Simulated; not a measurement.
# One crystal, many levels of theory: AlGaP2 (zincblende [001] superlattice), part 2 of 2

Aim: the gap of AlGaP2 (zincblende [001] superlattice) at several levels of theory on one structure, with the time that each takes.

Density functionals, hybrids and G0W0, plane waves, PAW. Known limits of the many-body steps: finite bands, screening cutoff and k mesh; no spin-orbit coupling in G0W0; d shells not analysed.

So far. Step 3 (LDA+SOC on the 6×6×2 mesh): Over mesh and listed points the gap is 1.230 eV, from k = Γ to k = (0.000, 0.000, 0.500). The least direct gap found is 1.236 eV, at k = Γ. LDA+SOC against LDA: 1.230 − 1.256 = −0.026 eV, with the same mesh, set of files (read in its fully relativistic form for the spin-orbit run) and cutoff, and both edges at the same k points.

### 5. G0W0@LDA, 4×4×2 mesh, 946 empty bands, screening to 120 eV

G0W0 replaces the xc potential by a self-energy built once from the orbitals of the start. Levels are corrected in the window of bands that the input names, at points of the mesh.

This step: G0W0 on LDA, plane waves, PAW.

input.yaml reads:

```yaml
crystal:
  lattice:
    - [3.8302022335, 0.0, 0.0]
    - [0.0, 3.8302022335, 0.0]
    - [0.0, 0.0, 21.625597171]
  atoms:
    - { symbol: Ga, position: [0.0, 0.0, 0.0326805905] }
    - { symbol: P, position: [0.5, 0.0, 0.0947248466] }
    - { symbol: Ga, position: [0.5, 0.5, 0.1567177748] }
    - { symbol: P, position: [0.0, 0.5, 0.218729934] }
    - { symbol: Ga, position: [0.0, 0.0, 0.2807420932] }
    - { symbol: P, position: [0.5, 0.0, 0.3427350213] }
    - { symbol: Ga, position: [0.5, 0.5, 0.4047792774] }
    - { symbol: P, position: [0.0, 0.5, 0.4670487069] }
    - { symbol: Al, position: [0.0, 0.0, 0.5297937269] }
    - { symbol: P, position: [0.5, 0.0, 0.5927402287] }
    - { symbol: Al, position: [0.5, 0.5, 0.6557328864] }
    - { symbol: P, position: [0.0, 0.5, 0.718729934] }
    - { symbol: Al, position: [0.0, 0.0, 0.7817269815] }
    - { symbol: P, position: [0.5, 0.0, 0.8447196392] }
    - { symbol: Al, position: [0.5, 0.5, 0.907666141] }
    - { symbol: P, position: [0.0, 0.5, 0.9704111611] }
kpoints:
  mp_grid: { grid: [4, 4, 2] }
hamiltonian:
  xc: lda
scf:
  occupations: { method: fixed }
gw:
  n_empty_bands: 946
  ecut_chi: 120.0
  qp_bands: [v4, c4]
  qp_kpoints: band_edges
  screening: { model: contour_deformation }
```

On the command line:

```console
> dft run input.yaml --threads 3 --pin off --max-ram 92160MiB --backend cuda --events-out ev --progress --plain --runs-dir out --devices 1 --max-vram 13GiB  # rebuilt from the run's record
```

Numbers of over 12 decimals in the logs are rounded to 6 here.

Log:

```text
GPUs: using 1 of 1 available (devices: 1).
[...]
GPU FFT provider: cuFFT
GPU libraries: cuBLAS 13.8.2, cuFFT 12.4.0, cuSOLVER 12.3.4
Crystal: 16 atoms, lattice volume = 317.257 Å³
Basis set: ecut = 420 eV, 6169 PW (Γ)
Bands: 68, of which v1, the nominal top of the filled ones, is band 52 counted from 1 (51 counted from 0)
Symmetry: 8 space group operations
[...]
k-points: 12 of 32
[...]
0    56      8.1169    -6.8883    -4.0020   -11.2859  0.7847     8.5141     8.5125  root
[...]
11    53      7.6232    -5.8645    -3.7400    -9.8702  0.7887     7.8896     7.8889  root
    11    54      7.6951    -5.9415    -3.7476    -9.9539  0.7885     7.9605     7.9598  root
    11    55      8.0097    -6.8800    -3.7791   -10.9195  0.7915     8.2707     8.2701  root
    11    56      8.0433    -6.8368    -3.7854   -10.8828  0.7907     8.3045     8.3039  root
[key lines of the parts left out:]
SCF converged after 8 iterations
Free energy (F): -22694.882867 eV
Fermi energy:    6.183647 eV
```

Wall time 2.4 min (1 × NVIDIA H100 80GB HBM3 (shared by 6 runs) with 3 threads of AMD EPYC 7R13 (Zen 3), shared host); peak memory 4.2 GiB; 4.1 min of CPU time.

Numbers from this step:

* bands summed: 998
* RPA ε∞ on this mesh (eigenvalues): 9.096, 11.57, 11.57
* plane waves in the screening matrix: 963
* G0W0 gap over the corrected points: 1.939 eV
* k of the valence top: 0, 0, 0
* k of the conduction bottom: 0, 0, 0
* starting gap on the mesh: 1.238 eV
* Z at the valence top: 0.7677
* Z at the conduction bottom: 0.7884
* least direct G0W0 gap over the corrected points: 1.939 eV

Over 8 of 12 irreducible mesh points the G0W0 gap is 1.939 eV, direct, at k = Γ. The LDA gap of this run on the mesh is 1.238 eV. Other states bound it: the two that bound the G0W0 gap lie 1.267 eV apart in LDA, so state for state the correction is 1.939 − 1.267 = +0.672 eV, while gap against gap it is 1.939 − 1.238 = +0.701 eV.

### 6. Gap and time by level

Each gap is the least one over the points named; times are wall times on shared hosts, not benchmarks. A G0W0 time includes the run's own self-consistent start. Runs with listed points see these and the mesh alone, so an edge that moves elsewhere is missed. Rows marked * are further runs, not shown as steps, whose inputs differ from the G0W0 step on the same start in the columns given; solver thresholds can differ too.

```
    level   mesh       files, cutoff  bands summed, screening                           points  gap (eV)  valence top      conduction bottom  least direct gap (eV)     time
      LDA  6×6×2  soft_2 PAW, 420 eV                        -                    mesh and path     1.256            Γ  (0.000, 0.000, 0.500)                  1.262     15 s
  LDA+SOC  6×6×2  soft_2 PAW, 420 eV                        -           mesh and listed points     1.230            Γ  (0.000, 0.000, 0.500)                  1.236     14 s
    HSE06  4×4×2  soft_2 PAW, 420 eV                        -           mesh and listed points     2.069            Γ  (0.000, 0.000, 0.500)                  2.071     69 s
G0W0@LDA*  4×4×2  soft_2 PAW, 420 eV               291, 48 eV  8 of 12 irreducible mesh points     1.691            Γ                      Γ                  1.691     27 s
 G0W0@LDA  4×4×2  soft_2 PAW, 420 eV              998, 120 eV  8 of 12 irreducible mesh points     1.939            Γ                      Γ                  1.939  2.4 min
```

### 7. Summary of results

```json
{"LDA, over mesh and path": "1.256 eV", "LDA+SOC, over mesh and listed points": "1.230 eV", "HSE06, over mesh and listed points": "2.069 eV", "G0W0@LDA (998 bands, 4×4×2), over 8 of 12 irreducible mesh points": "1.939 eV", "known limits": "finite bands, screening cutoff and k mesh; no spin-orbit coupling in G0W0; d shells not analysed"}
```

The rows run from 1.230 eV (LDA+SOC) to 2.069 eV (HSE06). They differ in mesh, bands and screening cutoff of G0W0 and the points over which the gap was sought as well as in level, so only pairs that share these are like for like. LDA+SOC against LDA: 1.230 − 1.256 = −0.026 eV, with the same mesh, set of files (read in its fully relativistic form for the spin-orbit run) and cutoff, and both edges at the same k points. The spin-orbit run sees mesh and listed points alone, so its gap is an upper bound: the coupling can move an edge off these points, the more so as this crystal has no centre of inversion, and the change over the zone, its sign included where it is small, is not known. G0W0@LDA (998 bands, 4×4×2) moves the gap of its own start on the mesh by 1.939 − 1.238 = +0.701 eV, with other states at the edges (they lie 1.267 eV apart at the start). Both edges that LDA shows over mesh and path lie at k points where levels were corrected. G0W0 has the conduction bottom at another k point than that. Levels at other points were not corrected, so a lower G0W0 gap elsewhere in the zone is not ruled out. What spin-orbit coupling does to the G0W0 levels was not computed, so no sum with the G0W0 gap is formed. For G0W0@LDA: from 291 bands and 48 eV to 998 bands and 120 eV the gap moves by 1.939 − 1.691 = +0.248 eV; bands and screening cutoff rise together, so their parts are not told apart. Two runs can't test a law of convergence, so the limit is not known. The G0W0 runs are scalar-relativistic. One-shot GW is known to converge slowly in bands for compounds with shallow d shells. The cell holds Ga; the filling of the d shell and its place against the gap were not analysed here. No pair of G0W0 runs that differ in the mesh alone is shown (4×4×2 is a supercell whose nearest images lie 15 Å apart), so the error from the mesh is not known here. G0W0 is shown with one set of atomic data (soft_2 PAW), so the error from the files is not known here.

[Paths, hosts, dates, memory and timing lines, banners, echoed tables and standing remarks are left out of the program output.]

[Logs are printed without paths, hosts, clocks, repeated set-up lines and the standing remarks that a program may print on its own settings, such as how far it seeks lower states.]

[Runs of the session that timed out or met a known fault of the program may be left out.]

[Cells called generated may have been cut or substituted from an entry of the Crystallography Open Database or the Materials Project.]

[Hosts, paths, dates, database ids (printed as entryN), source tags and the programs' standing remarks are cut or masked in the printed files.]

[Where an RPA ε∞ is given, it is that of the G0W0 mesh and is not shown converged in it. Names of k-points follow the symmetry that the program found, which can be lower than the space group named. Band edges on a path are those of the sampled points; other points can move an edge, and change direct to indirect where valleys lie close.]

[Hybrid gaps are those of their k-mesh and are not shown converged in it.]
